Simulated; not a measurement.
**Simulated STM of 1T-NbSTe, 2 layers, AA**

Aim: Tersoff-Hamann images and vacuum spectra of 1T-NbSTe, 2 layers, AA.

Calculated with an electronic-structure code; plane-wave DFT, PBE-D4, built-in PAW, in the first sound run; inputs show where later runs differ.

**1. Starting point**

The cell holds 6 atoms: 2 Te, 2 Nb and 2 S. Its edges and angles: a = 3.724 Å, b = 3.724 Å, c = 50.398 Å, α = 90.0°, β = 90.0°, γ = 120.0°. Vacuum lies along c.

**2. Relaxation**

The starting cell is a guess, so the in-plane lattice and the atoms are relaxed first, with the slab cut off from its images along the normal.

The input, input.yaml:

```yaml
crystal:
  lattice:
    - [3.723864, 0.0, 0.0]
    - [-1.861932, 3.2249608242, 0.0]
    - [0.0, 0.0, 50.3979021659]
  atoms:
    - { symbol: Te, position: [0.6666666667, 0.3333333333, 0.4037866484] }
    - { symbol: Nb, position: [0.0, 0.0, 0.4416896651], spin: 1.0 }
    - { symbol: S, position: [0.3333333333, 0.6666666667, 0.4687486992] }
    - { symbol: Te, position: [0.6666666667, 0.3333333333, 0.5312513008] }
    - { symbol: Nb, position: [0.0, 0.0, 0.5691543174], spin: -1.0 }
    - { symbol: S, position: [0.3333333333, 0.6666666667, 0.5962133516] }
  periodic: [true, true, false]
magnetization:
  spin_polarized: true
kpoints:
  mp_grid: { grid: [9, 9, 1] }
hamiltonian:
  xc: pbe
  dispersion: d4
scf:
  occupations: { method: fermi_dirac, width: 0.05 }
  convergence: { dr2_threshold: 1.0e-09 }
relax:
  f_tol: 0.015
  max_steps: 90
  cell: {}
output:
  write_potential: true
  write_density: true
  volumetric_format: npy
```

Command:

```sh
dft run input.yaml --threads 4 --pin off --max-ram 6144MiB --backend cpu --events-out ev --progress --plain --runs-dir out
```

Numbers of over 12 decimals in the logs are rounded to 6 here.

Output:

```text
Warning: relax.cell: scf.convergence.dr2_threshold = 1e-9 eV is looser than the 1.54636246103e-10 eV advised for a relaxation that steers and ends on the stress (1e-10 eV for each atom of the cell: 6, times the square of relax.cell.stress_2d_tol = 0.05 N/m over 19.7 Å (the atoms' height at the walk's start and 5 Å past either face), 2.538e-2 GPa, over a crystal's default 0.05). What an SCF threshold leaves in a stress goes as its square root, and in the free energy as the threshold itself, and one threshold admits the most on a small cell: [figures from the program's tests cut] Set scf.convergence.dr2_threshold to 1.54636246103e-10 eV or tighter. [rest of the remark cut]
Engine: dft, aarch64-unknown-linux-gnu
Pseudopotentials: kind: paw
Pseudopotential: Te, paw, valence charge 16, recommended cutoff 420 eV (normal), Te.paw
Pseudopotential: Nb, paw, valence charge 13, recommended cutoff 420 eV (normal), Nb.paw
Pseudopotential: S, paw, valence charge 6, recommended cutoff 420 eV (normal), S.paw
Functional definition: PBE
  parameter kappa = 0.804
  parameter beta = 0.066725
  exchange = pbe_x(kappa = kappa, mu = beta*pi^2/3)
  correlation = pbe_c(beta = beta)
Crystal: 6 atoms, lattice volume = 605.244 Å³
Basis set: ecut = 420 eV, 11881 PW (Γ), exchange–correlation on 50×50×720 points (8 copies of the dense FFT grid, shifted against one another)
Bands: 44, of which v1, the nominal top of the filled ones, is band 35 counted from 1 (34 counted from 0)
Symmetry: 6 space group operations
Space group: P3m1 (ITA 156), of the structure as read, at distance tolerance 8.5e-5 Å
Magnetic group: BNS 156.49 (UNI 1279), of the structure as read, at distance tolerance 8.5e-5 Å
k-points: 12 of 81 (time reversal used)
Non-local potential: Te, projectors of the file, l = 0: 2, l = 1: 2, l = 2: 2, l = 3: 2
Non-local potential: Nb, projectors of the file, l = 0: 3, l = 1: 2, l = 2: 2, l = 3: 1
Non-local potential: S, projectors of the file, l = 0: 2, l = 1: 2, l = 2: 2
PAW form: soft (Blöchl's): semilocal exchange-correlation on the pseudo side does not see the compensation charge
PAW one-centre angular grid: Te, 590 points (default); XC on 64 Gauss nodes
PAW one-centre angular grid: Nb, 590 points (default); XC on 64 Gauss nodes
PAW one-centre angular grid: S, 110 points (default); XC on 64 Gauss nodes
Initial density: superposition of atomic densities (neutral atoms: chi_scale 0, normalization atom)
Starting moments: Σ|m| = 2 μB on 2 of 6 sites
Starting magnetic order: compensated ferrimagnet; no operation exchanges its spin sublattices
Initial wavefunctions: pseudopotential atomic-orbital guess
Functional: x = pbe(κ = 0.804, μ = 0.219515), c = pbe(β = 0.066725)
SCF iter   1: F=—  HF=-24875.071264 eV  |F-HF|=—  |Δ(HF+E_count)|=         —  Δρ=1.39e-2 (↑1.39e-2 ↓1.39e-2)  dr2=8.64e0  dr2_m=4.27e-2  M=-0.002 μB ∫|m|=1.641 μB  β_m=0.30  ethr=3.10e-3  ⟨swp⟩=16.3  Hψ=7110  notcnv=0  defer=4
Mixer restart at iter 1: flushing history
preconditioner: auto → Resta (q_TF=auto, 1.904 Å⁻¹)  ε∞=2.4  [insulator: Δε(μ)=0.137 eV  Ē_g=7.385 eV  σ=0.050 eV  W_gap=0.53  n_scr=30 (ndim 8)  ℏωp=8.8 eV  f_vac=0.727  D(μ)=2.34/eV (n_scr^D=12)  ε∞_Penn≈2.4  vacuum switching on, ρ_ref=4.0e-3 e/Å³]
spin=Collinear: Resta preconditioning applied to the charge; magnetization (m = ρ↑ − ρ↓) channel mixes plain (no charge-response kernel on spin).
SCF iter   2: F=—  HF=-24874.767731 eV  |F-HF|=—  |Δ(HF+E_count)|=   3.04e-1  Δρ=9.02e-3 (↑7.27e-3 ↓9.02e-3)  dr2=2.07e1  dr2_m=4.25e-2  M=0.071 μB ∫|m|=1.357 μB  β_m=0.32  ethr=3.10e-3  ⟨swp⟩=4.1  Hψ=2409  notcnv=0  defer=26  recentre
preconditioner: auto → LDOS  [metal: Δε(μ)=0.045 eV  Ē_g=7.117 eV  σ=0.050 eV  W_gap=0.22  n_scr=30 (ndim 8)  ℏωp=8.8 eV  f_vac=0.727  D(μ)=4.17/eV (n_scr^D=16)]
spin=Collinear: LDOS preconditioning applied to the charge; magnetization (m = ρ↑ − ρ↓) channel mixes plain (no charge-response kernel on spin).
SCF iter   3: F=—  HF=-24874.379280 eV  |F-HF|=—  |Δ(HF+E_count)|=   3.88e-1  Δρ=6.68e-3 (↑6.22e-3 ↓6.68e-3)  dr2=3.35e0  dr2_m=1.58e-2  M=0.060 μB ∫|m|=1.485 μB  β_m=0.56  ethr=3.10e-3  ⟨swp⟩=2.6  Hψ=1715  notcnv=0  defer=21
SCF iter   4: F=—  HF=-24874.355971 eV  |F-HF|=—  |Δ(HF+E_count)|=   2.33e-2  Δρ=1.68e-3 (↑1.65e-3 ↓1.68e-3)  dr2=1.60e-1  dr2_m=1.81e-3  M=0.025 μB ∫|m|=1.447 μB  β_m=0.60  ethr=3.10e-3  ⟨swp⟩=3.2  Hψ=1888  notcnv=0  defer=21
SCF iter   5: F=—  HF=-24874.371388 eV  |F-HF|=—  |Δ(HF+E_count)|=         —  Δρ=8.82e-4 (↑8.61e-4 ↓8.82e-4)  dr2=1.25e-2  dr2_m=3.35e-3  M=-0.013 μB ∫|m|=1.275 μB  β_m=0.60  ethr=2.28e-4  ⟨swp⟩=4.1  Hψ=2045  notcnv=0  defer=20
SCF iter   6: F=—  HF=-24874.373097 eV  |F-HF|=—  |Δ(HF+E_count)|=   1.71e-3  Δρ=4.93e-4 (↑4.92e-4 ↓4.93e-4)  dr2=7.18e-4  dr2_m=1.26e-3  M=-0.021 μB ∫|m|=1.227 μB  β_m=0.80  ethr=1.78e-5  ⟨swp⟩=2.4  Hψ=1712  notcnv=0  defer=19
SCF iter   7: F=—  HF=-24874.374022 eV  |F-HF|=—  |Δ(HF+E_count)|=   9.25e-4  Δρ=2.14e-4 (↑2.14e-4 ↓2.11e-4)  dr2=2.47e-4  dr2_m=2.32e-4  M=-0.040 μB ∫|m|=1.127 μB  β_m=0.90  ethr=1.03e-6  ⟨swp⟩=3.2  Hψ=2439  notcnv=0  defer=19
SCF iter   8: F=—  HF=-24874.374328 eV  |F-HF|=—  |Δ(HF+E_count)|=   3.06e-4  Δρ=1.55e-4 (↑1.30e-4 ↓1.55e-4)  dr2=3.29e-4  dr2_m=1.00e-4  M=-0.058 μB ∫|m|=1.056 μB  β_m=0.86  ethr=3.52e-7  ⟨swp⟩=3.0  Hψ=2295  notcnv=0  defer=19
SCF iter   9: F=—  HF=-24874.374478 eV  |F-HF|=—  |Δ(HF+E_count)|=   1.50e-4  Δρ=8.43e-5 (↑8.24e-5 ↓8.43e-5)  dr2=2.91e-5  dr2_m=3.57e-5  M=-0.079 μB ∫|m|=0.982 μB  β_m=0.93  ethr=3.52e-7  ⟨swp⟩=3.0  Hψ=2287  notcnv=0  defer=19
SCF iter  10: F=—  HF=-24874.374573 eV  |F-HF|=—  |Δ(HF+E_count)|=   9.42e-5  Δρ=5.29e-5 (↑5.29e-5 ↓4.86e-5)  dr2=1.91e-5  dr2_m=1.24e-5  M=-0.105 μB ∫|m|=0.911 μB  β_m=0.96  ethr=4.15e-8  ⟨swp⟩=4.1  Hψ=2726  notcnv=0  defer=19
SCF iter  11: F=—  HF=-24874.374601 eV  |F-HF|=—  |Δ(HF+E_count)|=   2.85e-5  Δρ=4.11e-5 (↑4.11e-5 ↓3.86e-5)  dr2=4.59e-6  dr2_m=8.46e-6  M=-0.127 μB ∫|m|=0.869 μB  β_m=0.98  ethr=2.72e-8  ⟨swp⟩=3.6  Hψ=2366  notcnv=0  defer=19
SCF iter  12: F=—  HF=-24874.374621 eV  |F-HF|=—  |Δ(HF+E_count)|=   2.01e-5  Δρ=3.50e-5 (↑3.32e-5 ↓3.50e-5)  dr2=3.73e-6  dr2_m=6.19e-6  M=-0.151 μB ∫|m|=0.838 μB  β_m=0.99  ethr=6.55e-9  ⟨swp⟩=4.6  Hψ=2783  notcnv=0  defer=19
SCF iter  13: F=—  HF=-24874.374634 eV  |F-HF|=—  |Δ(HF+E_count)|=   1.28e-5  Δρ=3.02e-5 (↑3.02e-5 ↓2.78e-5)  dr2=3.61e-6  dr2_m=4.47e-6  M=-0.169 μB ∫|m|=0.822 μB  β_m=0.37  ethr=5.32e-9  ⟨swp⟩=3.8  Hψ=2400  notcnv=0  defer=19
[...]
relax step   5: F+E_penalty+E_count = -24874.94583908 eV  Δ(F+E_penalty+E_count) = -2.525e-3 eV  max|allowed force component| = 1.789e-2 eV/Å  Δτ_max = 0.0484 Å  P = +0.065 N/m  Ω = 531.243 Å³  energy of the carried Pulay correction = +2.311e-3 eV  fix = [c, alpha, beta]  reactions: c +0.000 N/m  (12 SCF iters, accepted)
[...]
relax step   6: F+E_penalty+E_count = -24874.94586163 eV  Δ(F+E_penalty+E_count) = -2.256e-5 eV  max|allowed force component| = 8.173e-4 eV/Å  Δτ_max = 0.0021 Å  P = +0.010 N/m  Ω = 531.441 Å³  energy of the carried Pulay correction = +2.304e-3 eV  fix = [c, alpha, beta]  reactions: c +0.000 N/m  (8 SCF iters, accepted)
Basis set: ecut = 420 eV, 10339 PW (Γ), exchange–correlation on 48×48×720 points (8 copies of the dense FFT grid, shifted against one another)
Initial wavefunctions: pseudopotential atomic-orbital guess (no wavefunctions were taken with the density)
iter 1 solved again at ethr=1.00e-7 eV; its pass at ethr=3.10e-3 eV (dr2=7.02e-5 eV) is discarded
SCF iter   1: F=—  HF=-24874.943768 eV  |F-HF|=—  |Δ(HF+E_count)|=         —  Δρ=3.33e-5 (↑3.33e-5 ↓3.33e-5)  dr2=4.02e-6  dr2_m=3.15e-11  M=0.000 μB ∫|m|=0.000 μB  β_m=0.65  ethr=1.00e-7  ⟨swp⟩=6.8  Hψ=12062  notcnv=0
spin=Collinear: LDOS preconditioning applied to the charge; magnetization (m = ρ↑ − ρ↓) channel mixes plain (no charge-response kernel on spin).
SCF iter   2: F=—  HF=-24874.943825 eV  |F-HF|=—  |Δ(HF+E_count)|=   5.65e-5  Δρ=1.12e-5 (↑1.12e-5 ↓1.12e-5)  dr2=4.25e-7  dr2_m=1.76e-11  M=0.000 μB ∫|m|=0.000 μB  β_m=0.56  ethr=5.74e-9  ⟨swp⟩=2.3  Hψ=1908  notcnv=0
SCF iter   3: F=—  HF=-24874.943826 eV  |F-HF|=—  |Δ(HF+E_count)|=   7.55e-7  Δρ=2.90e-6 (↑2.89e-6 ↓2.90e-6)  dr2=4.04e-8  dr2_m=1.71e-11  M=0.000 μB ∫|m|=0.000 μB  β_m=0.64  ethr=6.07e-10  ⟨swp⟩=3.5  Hψ=2396  notcnv=0
SCF iter   4: F=—  HF=-24874.943826 eV  |F-HF|=—  |Δ(HF+E_count)|=   1.39e-7  Δρ=4.83e-7 (↑4.83e-7 ↓4.77e-7)  dr2=4.28e-9  dr2_m=8.52e-12  M=0.000 μB ∫|m|=0.000 μB  β_m=0.74  ethr=5.77e-11  ⟨swp⟩=3.2  Hψ=2414  notcnv=0
SCF iter   5: F=—  HF=-24874.943826 eV  |F-HF|=—  |Δ(HF+E_count)|=   6.74e-9  Δρ=1.02e-7 (↑1.02e-7 ↓8.89e-8)  dr2=2.17e-10  dr2_m=5.21e-12  M=0.000 μB ∫|m|=0.000 μB  β_m=0.65  ethr=6.11e-12  ⟨swp⟩=3.3  Hψ=2152  notcnv=0
SCF iter   6: F=-24874.943826 eV  HF=-24874.943826 eV  |F-HF|=1.80e-9  |Δ(HF+E_count)|=   2.07e-9  Δρ=4.98e-8 (↑4.98e-8 ↓3.27e-8)  dr2=5.44e-11  dr2_m=1.31e-12  M=0.000 μB ∫|m|=0.000 μB  ethr=1.00e-12  ⟨swp⟩=12.2  Hψ=8085  notcnv=0
the starting moments were not kept: the SCF closed with an absolute magnetisation of 1.7e-5 μB, where they sum to 2 μB in size (2 sites). That is at most 0.1 of that sum. Measured as dr2_m measures the in/out step, that magnetisation stands 3.5e-11 eV from none, at or under the dr2_threshold of 1.0e-9 eV: it is no larger than a step whose dr2_m would equal this threshold.
SCF 7 converged in 6 iterations: F = -24874.943826 eV  dr2 = 5.44e-11
relax step   7: F+E_penalty+E_count = -24874.94382582 eV  Δ(F+E_penalty+E_count) = +2.036e-3 eV  max|allowed force component| = 9.503e-4 eV/Å  Δτ_max = 0.0000 Å  P = +0.002 N/m  Ω = 531.441 Å³  fix = [c, alpha, beta]  reactions: c +0.000 N/m  stress off target by 1.94e-3 N/m on what of the cell is left free  SCF on the basis re-selected at this cell (its energy is not comparable with the rows above)  (6 SCF iters)
basis re-selected at this cell: Δ(F+E_penalty+E_count) = +2.036e-3 eV, ΔP = -0.008 N/m vs the last step (what re-selecting the basis moved, of the pressure what is left beyond the Pulay correction that the steps carried, after the strain that the cell walked since its last selection, with what the two solves' SCF thresholds leave and, on support functions, any second-order correction that the steps lacked; it is no measure of the basis error at this ecutwfc). The dense FFT grid was sized anew with the basis: this SCF ran on 24×24×360 points, the steps before it on 25×25×360, so part of this shift can come from that change (see relax.cell in the input reference). [rest of the remark cut]
WARN: The input density's exchange-correlation potential varies sharply where the density is thin. Do not read a vacuum level from v_tot or v_xc, or from such a field of the output density. On a cell that repeats whose density bears no net charge and no dipole along the vacuum's axis use v_es (v_loc + v_h of the components); under efield.dipole_correction with no amplitude use v_es + v_field, which holds any external [...]
SCF converged after 6 iterations
Magnetization: 0.0000 μB (35.0000 up, 35.0000 down)
Absolute magnetization: 0.0000 μB (∫|ρ↑−ρ↓|, with the PAW one-centre terms)
Spin contamination: 0.0000 ħ² per cell (⟨S²⟩ above its minimum at these occupations)
Per-site moments (μB) at R_I (Å): [(8.878624189511743e-9, 1.160028), (1.7039056950345284e-6, 1.017809), (2.964380032276344e-7, 1.017809), (-4.0936290515524584e-8, 1.159077), (7.632005625852292e-6, 1.017586), (7.022634184474362e-7, 1.017586)]
Free energy (F): -24874.943826 eV
Harris-Foulkes:  -24874.943826 eV  (|F-HF|=1.80e-9)
Internal energy: -24874.897274 eV  (E = F + TS)
E sigma→0 (E₀):  -24874.920550 eV
Entropy (-TS):   -0.046552 eV (-7.759 meV/atom)
Fermi energy:    -4.769160 eV
--- Per-component energies (eV) ---
  E_band       = -1853.811573
  E_kinetic    = 1364.084051
  E_local      = -368089.294801  (includes V_loc(G=0)·N_el)
  E_nonlocal   = -324.842710
  E_hartree    = 183495.393454
  E_xc         = -794.642317
  E_vxc        = -810.142889  (∫ρ·V_xc dr)
  E_paw        = -16671.953050  (= ΣΔE_a)
  E_vpaw       = -984.402069  (= ΣTr[D̂ρ^β])
  E_aug_tail   = -0.000350  (compensation charges beyond the density's cutoff)
  E_ewald      = 176148.507450
  E_disp       = -2.149000  (pairwise vdW)
  E_smearing   = -0.046552  (= −TS)
  E_closure    = 0.000000  (closes the sum)
  Σ components = -24874.943826   (vs F -24874.943826, Δ=0.00e0)
--- Forces (eV/Å), atoms counted from 1 ---
  atom   1  Te     0.00000000     0.00000000    -0.00066652
  atom   2  Nb    -0.00000000    -0.00000000     0.00007946
  atom   3  S      0.00000000    -0.00000000     0.00095033
  atom   4  Te     0.00000000     0.00000000    -0.00089604
  atom   5  Nb     0.00000000    -0.00000000     0.00072545
  atom   6  S      0.00000000    -0.00000000    -0.00019268
  max |Σ_I F_I| component: 6.18e-9 eV/Å
--- 2D stress c σ (N/m, compression-positive) ---
        0.001937       0.000000      -0.000000
        0.000000       0.001937       0.000000
       -0.000000       0.000000       0.000000
  P = ½ c Tr σ = 0.0019 N/m
--- Band table (eV; the first three rows and the last of 24) ---
  k-point 0 ↑: bands = [... 31 lower, -4.7885, -4.7784, -4.7784, -4.5323, -4.0634, -4.0634, -4.0484, -3.9186, ... 5 higher]
  k-point 1 ↑: bands = [... 31 lower, -5.6462, -5.2269, -5.1638, -4.6914, -4.5590, -3.7488, -3.6451, -3.5362, ... 5 higher]
  k-point 2 ↑: bands = [... 31 lower, -6.4089, -5.6366, -5.5477, -5.0644, -4.9512, -3.8415, -3.3975, -3.3413, ... 5 higher]
  k-point 11 ↓: bands = [... 31 lower, -7.8663, -7.6496, -7.5762, -4.1067, -3.8287, -3.6563, -3.6026, -3.5442, ... 5 higher]
  the weakly bound empty levels are not read free of the cell's end (no_gap_told)
--- Relaxed structure (6 steps of the walk, 5 accepted, 1 SCFs on fresh bases) ---
  F+E_penalty+E_count = -24874.94382582 eV   max|allowed force component| = 9.503e-4 eV/Å   (the final SCF, on the basis selected at the relaxed cell)
  cell:  # Å, volume = 531.4411 Å³
    - [3.489442, 0.0, 0]
    - [-1.744721, 3.021946, 0]
    - [0, 0, 50.3979021659]
  atoms:
    - { symbol: Te, position: [0.666667, 0.333333, 0.404107] }
    - { symbol: Nb, position: [0, 0, 0.443038] }
    - { symbol: S, position: [0.333333, 0.666667, 0.471304] }
    - { symbol: Te, position: [0.666667, 0.333333, 0.528805] }
    - { symbol: Nb, position: [0, 0, 0.567671] }
    - { symbol: S, position: [0.333333, 0.666667, 0.595919] }
```

Wall time 2.6 min (4 threads of Arm Neoverse V2, shared host); peak memory 1.4 GiB.

The steps of the relaxation:

| step | energy less that of the first step (eV) | largest force component (eV/Å) | volume (Å³) |
| --- | --- | --- | --- |
| 1 | 0.0000 | 0.6386 | 605.24 |
| 2 | -0.5097 | 0.5501 | 547.69 |
| 3 | -0.5066 | 0.6733 | 518.88 |
| 4 | -0.5686 | 0.0481 | 531.86 |
| 5 | -0.5712 | 0.0179 | 531.24 |
| 6 | -0.5712 | 0.0008 | 531.44 |
| 7* | -0.5691 | 0.0009 | 531.44 |

Relaxation steps marked * repeat the geometry before them on a plane-wave basis chosen anew for their cell, so energy and pressure can jump there. Relaxation step 3 was tried and not accepted.

Forces are held to the 6 operations that the run works with; a distortion that breaks them can't arise in this run.

```csv
cell as run,before,after,change
a (Å),3.724,3.489,-6.3 %
b (Å),3.724,3.489,-6.3 %
```

The atoms that moved most (Å, along periodic axes as changes of fractional coordinates times the final cell, across vacuum about the mean position):

```csv
atom,dx,dy,dz,length
S3,0.000,0.000,0.129,0.129
Te4,0.000,0.000,-0.123,0.123
Nb5,0.000,0.000,-0.075,0.075
Nb2,0.000,0.000,0.068,0.068
Te1,0.000,0.000,0.016,0.016
S6,0.000,0.000,-0.015,0.015
```

The relaxed structure:

```xyz
6
Lattice="3.4894 0.0000 0.0000 -1.7447 3.0219 0.0000 0.0000 0.0000 50.3979" Properties=species:S:1:pos:R:3
Te    1.7447    1.0073   20.3661
Nb    0.0000    0.0000   22.3282
S     0.0000    2.0146   23.7528
Te    1.7447    1.0073   26.6507
Nb    0.0000    0.0000   28.6094
S     0.0000    2.0146   30.0331
```

Numbers from this step:

```
energy at zero smearing : -24874.9205 eV
```

The lattice constant a goes from 3.724 to 3.489 Å.

(Continued in part 2 of 4.)

[Logs are printed without paths, hosts, clocks, repeated set-up lines and the standing remarks that a program may print on its own settings, such as how far it seeks lower states.]

[Hosts, paths, dates, database ids (printed as entryN), source tags and the programs' standing remarks are cut or masked in the printed files.]
